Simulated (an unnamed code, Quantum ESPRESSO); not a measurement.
# Band line-up of the InP/MgSe(110) superlattice, 5 + 5 layers, a = 5.855 Å, part 5 of 7

Aim: valence and conduction offsets of the InP/MgSe(110) superlattice, 5 + 5 layers, a = 5.855 Å from the line-up of mean potentials.

Quantum ESPRESSO 7.5; plane-wave DFT, LDA, GBRV ultrasoft pseudopotentials; cross-check by the unnamed code with PAW datasets.

So far. Step 6 (Planar and running averages of bulk InP): In a crystal the running mean should be flat; that of average.x keeps a ripple of 0.26 eV. The line-up therefore uses an exact Fourier window on the same potential. Step 10 (Macroscopic average of bulk MgSe): In a crystal the running mean should be flat; that of average.x keeps a ripple of 0.26 eV. The line-up therefore uses an exact Fourier window on the same potential.

## (11) SCF with pw.x of the superlattice

The superlattice gives the step of the mean potential between the two crystals; (110) layers are neutral, so no field builds up.

System of this step: InP/MgSe(110) superlattice, 5 + 5 layers, a = 5.855 Å. The cell holds 20 atoms: 5 In, 5 P, 5 Mg and 5 Se. Its edges and angles: a = 5.855 Å, b = 4.140 Å, c = 20.701 Å, α = 90.0°, β = 90.0°, γ = 90.0°. Regions: InP, 10 atoms (5 In and 5 P); MgSe, 10 atoms (5 Mg and 5 Se). The structure's axis is c.

File ab.in:

```
&control
  prefix = 'ab'
  outdir = './out'
  pseudo_dir = './pseudo'
  calculation = 'scf'
  tprnfor = .true.
/
&system
  ibrav = 0
  nat = 20
  ntyp = 4
  ecutwfc = 40
  ecutrho = 200
  occupations = 'smearing'
  smearing = 'fd'
  degauss = 0.002
/
&electrons
  conv_thr = 1e-07
  mixing_beta = 0.5
  electron_maxstep = 120
/
ATOMIC_SPECIES
  In  114.8180  in_lda_v1.4.uspp.F.UPF
  P   30.9738  p_lda_v1.5.uspp.F.UPF
  Mg  24.3050  mg_lda_v1.4.uspp.F.UPF
  Se  78.9710  se_lda_v1.uspp.F.UPF
CELL_PARAMETERS angstrom
  5.85500000000000 0.00000000000000 0.00000000000000
  0.00000000000000 4.14011020380000 0.00000000000000
  0.00000000000000 0.00000000000000 20.70055101920000
ATOMIC_POSITIONS crystal
  In  0.000000000000 0.000000000000 0.000000000000
  P   0.250000000000 0.500000000000 0.000000000000
  In  0.500000000000 0.500000000000 0.100000000000
  P   0.750000000000 0.000000000000 0.100000000000
  In  0.000000000000 0.000000000000 0.200000000000
  P   0.250000000000 0.500000000000 0.200000000000
  In  0.500000000000 0.500000000000 0.300000000000
  P   0.750000000000 0.000000000000 0.300000000000
  In  0.000000000000 0.000000000000 0.400000000000
  P   0.250000000000 0.500000000000 0.400000000000
  Mg  0.500000000000 0.500000000000 0.500000000000
  Se  0.750000000000 0.000000000000 0.500000000000
  Mg  0.000000000000 0.000000000000 0.600000000000
  Se  0.250000000000 0.500000000000 0.600000000000
  Mg  0.500000000000 0.500000000000 0.700000000000
  Se  0.750000000000 0.000000000000 0.700000000000
  Mg  0.000000000000 0.000000000000 0.800000000000
  Se  0.250000000000 0.500000000000 0.800000000000
  Mg  0.500000000000 0.500000000000 0.900000000000
  Se  0.750000000000 0.000000000000 0.900000000000
K_POINTS automatic
  6 8 1 0 0 0
```

On the command line:

```sh
OMP_NUM_THREADS=1 mpirun -n 4 pw.x -nk 2 -in ab.in > ab.out
```

What it wrote:

```text
[banner, memory and clock lines left out]
Program PWSCF v.7.5 starts

          URL

     Message from routine setup:
     using ibrav=0 with symmetry is DISCOURAGED, use correct ibrav instead

     bravais-lattice index     =            0
     lattice parameter (alat)  =      11.0643  a.u.
     unit-cell volume          =    3386.2367 (a.u.)^3
     number of atoms/cell      =           20
     number of atomic types    =            4
     number of electrons       =       170.00
     number of Kohn-Sham states=          102
     kinetic-energy cutoff     =      40.0000  Ry
     charge density cutoff     =     200.0000  Ry
     scf convergence threshold =      1.0E-07
     mixing beta               =       0.5000
     number of iterations used =            8  plain     mixing
     Exchange-correlation= SLA  PZ   NOGX NOGC
                           (   1   1   0   0   0   0   0)

     celldm(1)=  11.064346  celldm(2)=   0.000000  celldm(3)=   0.000000
     celldm(4)=   0.000000  celldm(5)=   0.000000  celldm(6)=   0.000000

     crystal axes: (cart. coord. in units of alat)
               a(1) = (   1.000000   0.000000   0.000000 )
               a(2) = (   0.000000   0.707107   0.000000 )
               a(3) = (   0.000000   0.000000   3.535534 )

     reciprocal axes: (cart. coord. in units 2 pi/alat)
               b(1) = (  1.000000  0.000000  0.000000 )
               b(2) = (  0.000000  1.414214  0.000000 )
               b(3) = (  0.000000  0.000000  0.282843 )

     PseudoPot. # 1 for In read from file:
     ./pseudo/in_lda_v1.4.uspp.F.UPF
     Pseudo is Ultrasoft + core correction, Zval = 13.0
     Generated by new atomic code, or converted to UPF format
     Using radial grid of  889 points,  6 beta functions with:
                l(1) =   0
                l(2) =   0
                l(3) =   1
                l(4) =   1
                l(5) =   2
                l(6) =   2
     Q(r) pseudized with  6 coefficients,  rinner =    1.400   1.400   1.400
                                                       1.400   1.400

     PseudoPot. # 2 for P  read from file:
     ./pseudo/p_lda_v1.5.uspp.F.UPF
     Pseudo is Ultrasoft + core correction, Zval =  5.0
     Generated by new atomic code, or converted to UPF format
     Using radial grid of  903 points,  6 beta functions with:
                l(1) =   0
                l(2) =   0
                l(3) =   1
                l(4) =   1
                l(5) =   2
                l(6) =   2
     Q(r) pseudized with  8 coefficients,  rinner =    1.300   1.300   1.300
                                                       1.300   1.300

     PseudoPot. # 3 for Mg read from file:
     ./pseudo/mg_lda_v1.4.uspp.F.UPF
     Pseudo is Ultrasoft, Zval = 10.0
     Generated by new atomic code, or converted to UPF format
     Using radial grid of  821 points,  7 beta functions with:
                l(1) =   0
                l(2) =   0
                l(3) =   0
                l(4) =   1
                l(5) =   1
                l(6) =   2
                l(7) =   2
     Q(r) pseudized with  8 coefficients,  rinner =    1.200   1.200   1.200
                                                       1.200   1.200

     PseudoPot. # 4 for Se read from file:
     ./pseudo/se_lda_v1.uspp.F.UPF
     Pseudo is Ultrasoft + core correction, Zval =  6.0
     Generated by new atomic code, or converted to UPF format
     Using radial grid of  877 points,  6 beta functions with:
                l(1) =   0
                l(2) =   0
                l(3) =   1
                l(4) =   1
                l(5) =   2
                l(6) =   2
     Q(r) pseudized with  8 coefficients,  rinner =    1.300   1.300   1.300
                                                       1.300   1.300

     atomic species   valence    mass     pseudopotential
     In               13.00   114.81800     In( 1.00)
     P                 5.00    30.97380     P ( 1.00)
     Mg               10.00    24.30500     Mg( 1.00)
     Se                6.00    78.97100     Se( 1.00)

      2 Sym. Ops. (no inversion) found

   Cartesian axes

     site n.     atom                  positions (alat units)
         1        In     tau(   1) = (   0.0000000   0.0000000   0.0000000  )
         2        P      tau(   2) = (   0.2500000   0.3535534   0.0000000  )
         3        In     tau(   3) = (   0.5000000   0.3535534   0.3535534  )
         4        P      tau(   4) = (   0.7500000   0.0000000   0.3535534  )
         5        In     tau(   5) = (   0.0000000   0.0000000   0.7071068  )
         6        P      tau(   6) = (   0.2500000   0.3535534   0.7071068  )
         7        In     tau(   7) = (   0.5000000   0.3535534   1.0606602  )
         8        P      tau(   8) = (   0.7500000   0.0000000   1.0606602  )
         9        In     tau(   9) = (   0.0000000   0.0000000   1.4142136  )
        10        P      tau(  10) = (   0.2500000   0.3535534   1.4142136  )
        11        Mg     tau(  11) = (   0.5000000   0.3535534   1.7677670  )
        12        Se     tau(  12) = (   0.7500000   0.0000000   1.7677670  )
        13        Mg     tau(  13) = (   0.0000000   0.0000000   2.1213203  )
        14        Se     tau(  14) = (   0.2500000   0.3535534   2.1213203  )
        15        Mg     tau(  15) = (   0.5000000   0.3535534   2.4748737  )
        16        Se     tau(  16) = (   0.7500000   0.0000000   2.4748737  )
        17        Mg     tau(  17) = (   0.0000000   0.0000000   2.8284271  )
        18        Se     tau(  18) = (   0.2500000   0.3535534   2.8284271  )
        19        Mg     tau(  19) = (   0.5000000   0.3535534   3.1819805  )
        20        Se     tau(  20) = (   0.7500000   0.0000000   3.1819805  )

     number of k points=    20  Fermi-Dirac smearing, width (Ry)=  0.0020
                       cart. coord. in units 2pi/alat
        k(    1) = (   0.0000000   0.0000000   0.0000000), wk =   0.0416667
        k(    2) = (   0.0000000   0.1767767   0.0000000), wk =   0.0833333
        k(    3) = (   0.0000000   0.3535534   0.0000000), wk =   0.0833333
        k(    4) = (   0.0000000   0.5303301   0.0000000), wk =   0.0833333
        k(    5) = (   0.0000000  -0.7071068   0.0000000), wk =   0.0416667
        k(    6) = (   0.1666667   0.0000000   0.0000000), wk =   0.0833333
        k(    7) = (   0.1666667   0.1767767   0.0000000), wk =   0.1666667
        k(    8) = (   0.1666667   0.3535534   0.0000000), wk =   0.1666667
        k(    9) = (   0.1666667   0.5303301   0.0000000), wk =   0.1666667
        k(   10) = (   0.1666667  -0.7071068   0.0000000), wk =   0.0833333
[...]
-8.2426  -8.2133  -8.2042  -8.1836  -8.1788  -7.1307  -7.0758  -7.0408
    -6.9863  -6.9343  -3.9337  -3.8744  -3.5528  -3.4758  -3.2484  -0.1670
    -0.0588   0.1414   0.1440   0.1546   0.8648   0.9330   1.0974   1.1707
     1.3067   2.1290   2.3044   2.3665   2.6356   2.6797   2.7545   2.9821
     3.0396   3.1389   3.1452   3.1901   3.3206   3.4480   3.7313   3.8205
     4.0210   4.1888   4.2543   4.4125   4.7891   7.5594   8.0439   8.2004
     8.4202   8.4682   8.7274   8.7608   8.7687   8.8250   8.8896   9.5551
     9.8232   9.8636  10.2103  10.2531  10.3864  10.4152

          k =-0.5000 0.0000 0.0000 ( 14446 PWs)   bands (ev):

   -69.4773 -69.4770 -69.4408 -69.1989 -69.1985 -36.9173 -36.9170 -36.9147
   -36.9141 -36.9139 -36.9136 -36.8793 -36.8789 -36.8783 -36.6476 -36.6471
   -36.6446 -36.6442 -36.6192 -36.6187  -8.8213  -8.8208  -8.6036  -8.6020
    -8.4978  -8.4972  -8.4875  -8.4447  -8.4316  -8.4252  -8.4239  -8.3989
    -8.3978  -8.3530  -8.3464  -8.3431  -8.3162  -8.3048  -8.2951  -8.2534
    -8.2232  -8.2114  -8.1935  -8.1903  -8.1857  -7.3580  -7.2940  -7.2718
    -7.1994  -7.1518  -4.7268  -4.6932  -4.3092  -4.2992  -4.0403  -0.0188
     0.2577   0.4783   0.8306   1.3258   1.3964   1.5822   1.7541   2.0826
     2.3306   3.3343   3.3774   3.4051   3.4598   3.5068   3.5267   3.5800
     3.5943   3.6206   3.6450   4.3509   4.4135   4.4344   4.4507   4.4682
     4.6555   4.7062   4.7136   4.7377   4.8160   7.2925   7.4475   7.8180
     7.9459   8.2740   8.4262   8.6047   8.6094   8.6856   8.8267   9.0612
     9.2614   9.7134  10.1554  10.1708  10.2746  10.4489

          k =-0.5000 0.1768 0.0000 ( 14434 PWs)   bands (ev):

   -69.4773 -69.4770 -69.4408 -69.1989 -69.1985 -36.9173 -36.9170 -36.9147
   -36.9141 -36.9140 -36.9137 -36.8794 -36.8789 -36.8783 -36.6477 -36.6473
   -36.6446 -36.6441 -36.6191 -36.6187  -8.8148  -8.8142  -8.6015  -8.5998
    -8.5146  -8.5127  -8.4858  -8.4413  -8.4280  -8.4199  -8.4169  -8.4015
    -8.3995  -8.3518  -8.3406  -8.3369  -8.3147  -8.3058  -8.3014  -8.2518
    -8.2271  -8.2082  -8.1952  -8.1925  -8.1884  -7.3263  -7.2635  -7.2394
    -7.1696  -7.1213  -4.6310  -4.5951  -4.2178  -4.2036  -3.9479   0.0290
     0.3071   0.5274   0.9070   1.3219   1.3713   1.5256   1.7412   1.8517
     2.0381   2.9248   3.0418   3.0969   3.1486   3.2380   3.3831   3.5111
     3.5142   3.5838   3.6124   3.8014   3.9208   3.9824   4.2055   4.3998
     4.4974   4.6780   4.7883   4.8038   4.8133   7.8879   7.9863   8.2610
     8.2773   8.5101   8.8610   8.9938   9.0729   9.1142   9.2084   9.4583
     9.5708   9.9126  10.1352  10.1414  10.2229  10.2595

          k =-0.5000 0.3536 0.0000 ( 14456 PWs)   bands (ev):

   -69.4773 -69.4770 -69.4408 -69.1989 -69.1985 -36.9172 -36.9169 -36.9147
   -36.9144 -36.9141 -36.9140 -36.8798 -36.8789 -36.8782 -36.6481 -36.6476
   -36.6446 -36.6441 -36.6191 -36.6186  -8.7990  -8.7984  -8.5995  -8.5977
    -8.5440  -8.5432  -8.4956  -8.4405  -8.4249  -8.4116  -8.4110  -8.4034
    -8.3934  -8.3415  -8.3310  -8.3262  -8.3130  -8.3107  -8.3010  -8.2465
    -8.2341  -8.2064  -8.1991  -8.1950  -8.1888  -7.2467  -7.1871  -7.1587
    -7.0951  -7.0454  -4.3725  -4.3294  -3.9725  -3.9414  -3.6965   0.0986
     0.3549   0.5543   0.9211   1.0326   1.2561   1.2753   1.3560   1.4551
     1.5288   2.4025   2.4166   2.5478   2.6652   2.7639   2.8078   3.0322
     3.1016   3.4969   3.5017   3.5487   3.6115   3.8060   3.8348   4.2455
     4.4607   4.5367   4.5801   4.7921   4.7931   7.9864   8.3286   8.4663
     8.6444   8.7027   9.2294   9.3715   9.4247   9.4845   9.5951   9.8963
     9.9533  10.1001  10.1216  10.2753  10.2990  10.4245

          k =-0.5000 0.5303 0.0000 ( 14520 PWs)   bands (ev):

   -69.4773 -69.4770 -69.4408 -69.1989 -69.1985 -36.9172 -36.9169 -36.9147
   -36.9147 -36.9144 -36.9141 -36.8801 -36.8789 -36.8782 -36.6485 -36.6480
   -36.6446 -36.6441 -36.6191 -36.6186  -8.7832  -8.7826  -8.6030  -8.6024
    -8.5681  -8.5658  -8.5121  -8.4427  -8.4261  -8.4179  -8.4165  -8.3918
    -8.3790  -8.3276  -8.3269  -8.3180  -8.3177  -8.3123  -8.2849  -8.2381
    -8.2378  -8.2170  -8.2008  -8.1880  -8.1838  -7.1628  -7.1065  -7.0739
    -7.0171  -6.9660  -4.0570  -4.0031  -3.6739  -3.6145  -3.3849  -0.0190
     0.1041   0.2912   0.3075   0.3164   0.9319   1.0056   1.1635   1.2788
     1.4369   1.9839   2.0261   2.2832   2.4159   2.6663   2.7512   3.0035
     3.0690   3.1698   3.2964   3.3047   3.4265   3.7472   3.9075   3.9173
     4.1255   4.4170   4.5765   4.6487   4.7826   7.4671   7.9271   8.3583
     8.8733   8.8944   9.0659   9.2265   9.3299   9.5029   9.5614  10.0714
    10.0830  10.1423  10.1598  10.2485  10.4286  10.4586

          k =-0.5000-0.7071 0.0000 ( 14524 PWs)   bands (ev):

   -69.4773 -69.4770 -69.4408 -69.1989 -69.1985 -36.9172 -36.9169 -36.9149
   -36.9147 -36.9146 -36.9141 -36.8802 -36.8788 -36.8782 -36.6486 -36.6481
   -36.6445 -36.6441 -36.6191 -36.6186  -8.7766  -8.7759  -8.6078  -8.6069
    -8.5761  -8.5721  -8.5198  -8.4437  -8.4267  -8.4215  -8.4205  -8.3865
    -8.3727  -8.3236  -8.3228  -8.3186  -8.3170  -8.3118  -8.2780  -8.2383
    -8.2335  -8.2211  -8.2031  -8.1827  -8.1808  -7.1266  -7.0717  -7.0375
    -6.9836  -6.9319  -3.8998  -3.8393  -3.5258  -3.4478  -3.2268  -0.1990
    -0.1273  -0.0080   0.0256   0.0889   0.7530   0.8495   1.0467   1.2344
     1.3906   1.9478   2.2062   2.2070   2.6102   2.6368   2.7956   2.8973
     2.9684   3.0647   3.1553   3.1836   3.5187   3.5614   3.8226   3.8362
     4.0793   4.2517   4.5337   4.6649   4.8056   7.1989   7.7347   8.3394
     8.9000   8.9839   9.0565   9.2349   9.3131   9.6482   9.7677   9.7846
     9.9183   9.9611   9.9960  10.0097  10.4017  10.4394

     the Fermi energy is     6.0539 ev

!    total energy              =   -1585.62873054 Ry
     estimated scf accuracy    <       0.00000008 Ry
     smearing contrib. (-TS)   =      -0.00000001 Ry
     internal energy E=F+TS    =   -1585.62873053 Ry

     The total energy is F=E-TS. E is the sum of the following terms:
     one-electron contribution =    -881.78450780 Ry
     hartree contribution      =     502.54427046 Ry
     xc contribution           =    -444.87265188 Ry
     ewald contribution        =    -761.51584130 Ry

     convergence has been achieved in  28 iterations

     Forces acting on atoms (cartesian axes, Ry/au):

     atom    1 type  1   force =     0.02870171    0.00000000    0.03643197
     atom    2 type  2   force =     0.00017393    0.00000000   -0.01455527
     atom    3 type  1   force =    -0.00539177    0.00000000    0.00031058
     atom    4 type  2   force =    -0.00513381    0.00000000   -0.00315910
     atom    5 type  1   force =     0.00443229    0.00000000   -0.00010166
     atom    6 type  2   force =     0.00045356    0.00000000    0.00001388
     atom    7 type  1   force =    -0.00539959    0.00000000   -0.00042462
     atom    8 type  2   force =    -0.00512657    0.00000000    0.00318540
     atom    9 type  1   force =     0.02874092    0.00000000   -0.03646944
     atom   10 type  2   force =     0.00017141    0.00000000    0.01456524
     atom   11 type  3   force =    -0.01423353    0.00000000   -0.01585999
     atom   12 type  4   force =    -0.01019673    0.00000000    0.02273317
     atom   13 type  3   force =     0.00409411    0.00000000    0.00107654
     atom   14 type  4   force =     0.00087373    0.00000000    0.00265599
     atom   15 type  3   force =    -0.00221163    0.00000000    0.00006724
     atom   16 type  4   force =    -0.00041567    0.00000000   -0.00000193
     atom   17 type  3   force =     0.00404977    0.00000000   -0.00097531
     atom   18 type  4   force =     0.00087271    0.00000000   -0.00265519
     atom   19 type  3   force =    -0.01425895    0.00000000    0.01589975
     atom   20 type  4   force =    -0.01019590    0.00000000   -0.02273725

     Total force =     0.084204     Total SCF correction =     0.000799

     XML data file, charge density, pseudopotentials, collected wavefunctions

```

Numbers from this step:

```
free energy  : -21573.5779 eV
Fermi energy : 6.054 eV
```

The run needed 28 iterations to bring the estimated error under 1e-07 Ry; the largest force on any atom, held or free, is 1.19 eV/Å.

## (12) Potential by pp.x of the superlattice

File ab.pot.in:

```
&inputpp
  prefix = 'ab'
  outdir = './out'
  filplot = 'ab.pot.dat'
  plot_num = 11
/
```

On the command line:

```sh
OMP_NUM_THREADS=1 mpirun -n 4 pp.x -in ab.pot.in > ab.pot.out
```

What it wrote:

```text
[banner, memory and clock lines left out]
Program POST-PROC v.7.5 starts

          URL

     ./out/ab.save/

     IMPORTANT: XC functional enforced from input :
     Exchange-correlation= PZ
                           (   1   1   0   0   0   0   0)
     Any further DFT definition will be discarded
     Please, verify this is what you really want

     Calling punch_plot, plot_num =  11
     Writing data to file  ab.pot.dat
     Message from routine chdens:
     namelist plot not found or invalid, exiting
```

Electrostatic potential energy in the ca plane at fractional y = 0.000, with atoms of In and P and Se and Mg within 0.2 Å of it. With pseudopotentials it is smooth inside the atoms' cores, unlike the true potential.

Ten even steps from '0' (-82 eV) to '9' (4 eV), each cell a mean:
```
13689999863124799999742136899999841378999998
45798778975446887788864457886689876789876789
78986225898788973147988788841158998898621379
99983003899999960016999999710027999998400069
99984004899999962027999999830048999999510169
99997557999999986568999999864479999999853689
99999889999999999899999999998899999999988999
99999999999999999999999999999999999999999999
99999999999999999999999999999999999999999999
99999999999999999999999999999999999999999999
99999999999999999999999999999999999999999999
99999999999999999999999999999999999999999999
89999999999899999999999899999999999999999999
56899999986567999999976578999999987889999999
24699999964235899999853247999999863579999998
02589999852014799999731026899999730168999998
```
Columns run along c (16.0 Å, from fractional 0.00 to 0.77 of the cell; values clipped at the 3rd and 97th percentile), rows up along a (5.9 Å). Atoms in or near the plane, at fractional coordinates: In at (0.00, 0.00), P at (0.10, 0.75), In at (0.20, 0.00), P at (0.30, 0.75), In at (0.40, 0.00), Se at (0.50, 0.75), Mg at (0.60, 0.00), Se at (0.70, 0.75).

## (13) Macroscopic average of the superlattice

File ab.avg.in:

```
1
ab.pot.dat
1.0
200
3
7.8236744110
```

On the command line:

```sh
OMP_NUM_THREADS=1 average.x < ab.avg.in > ab.avg.out
```

What it wrote:

```text
[banner, memory and clock lines left out]
Program AVERAGE v.7.5 starts

          URL

     Reading header from file  ab.pot.dat
     Reading data from file  ab.pot.dat
     Output written to file avg.dat

[...]
```

This step gave:

* average.x's running mean in the InP layers, on the run's own zero: 1.363 eV
* slope of the running mean in the InP layers: 3.62e-4 eV/Å
* mean potential by an exact Fourier window in the InP layers, on the run's own zero: 1.363 eV
* average.x's running mean in the MgSe layers, on the run's own zero: 2.103 eV
* slope of the running mean in the MgSe layers: -4.59e-4 eV/Å
* mean potential by an exact Fourier window in the MgSe layers, on the run's own zero: 2.103 eV

The potential energy, running mean oscillates, so the rows of the table below give means over windows of 2.07 Å about each position, cut where the curve ends. Its maxima inside the range that stand out by 2 % of the span (Å: eV): 2.1: -4.55, 4.1: -4.56, 6.2: -4.55, 8.4: -4.35, 10.5: -3.98, 12.4: -3.81, 14.5: -3.80, 16.6: -3.81, 18.5: -3.98. Its minima: 1.0: -4.83, 3.1: -4.82, 5.2: -4.82, 7.2: -4.83, 9.3: -4.43, 11.4: -4.05, 13.5: -4.06, 15.5: -4.07, 17.6: -4.05, 19.7: -4.43.

Electrostatic potential energy of an electron; zero at the Fermi level; window 4.1401 Å. Table of potential energy, running mean by z; means over each step:

z (Å), potential energy, running mean (eV) and a bar from the least value:
```
     1.03      -4.65 ##
     3.10      -4.69 
     5.17      -4.69 
     7.24      -4.65 ##
     9.31      -4.31 ###############
    11.38      -3.98 #############################
    13.45      -3.95 ##############################
    15.52      -3.95 ##############################
    17.59      -3.98 #############################
    19.66      -4.31 ###############
```

[end of part 5 of 7]

[Logs are printed without paths, hosts, clocks, repeated set-up lines and the standing remarks that a program may print on its own settings, such as how far it seeks lower states.]

[Hosts, paths, dates, database ids (printed as entryN), source tags and the programs' standing remarks are cut or masked in the printed files.]

[Maps of the electrostatic potential energy from the unnamed code leave out the sawtooth potential of an applied field or a dipole correction, so their vacuum need not be flat; planar profiles and work functions include it.]
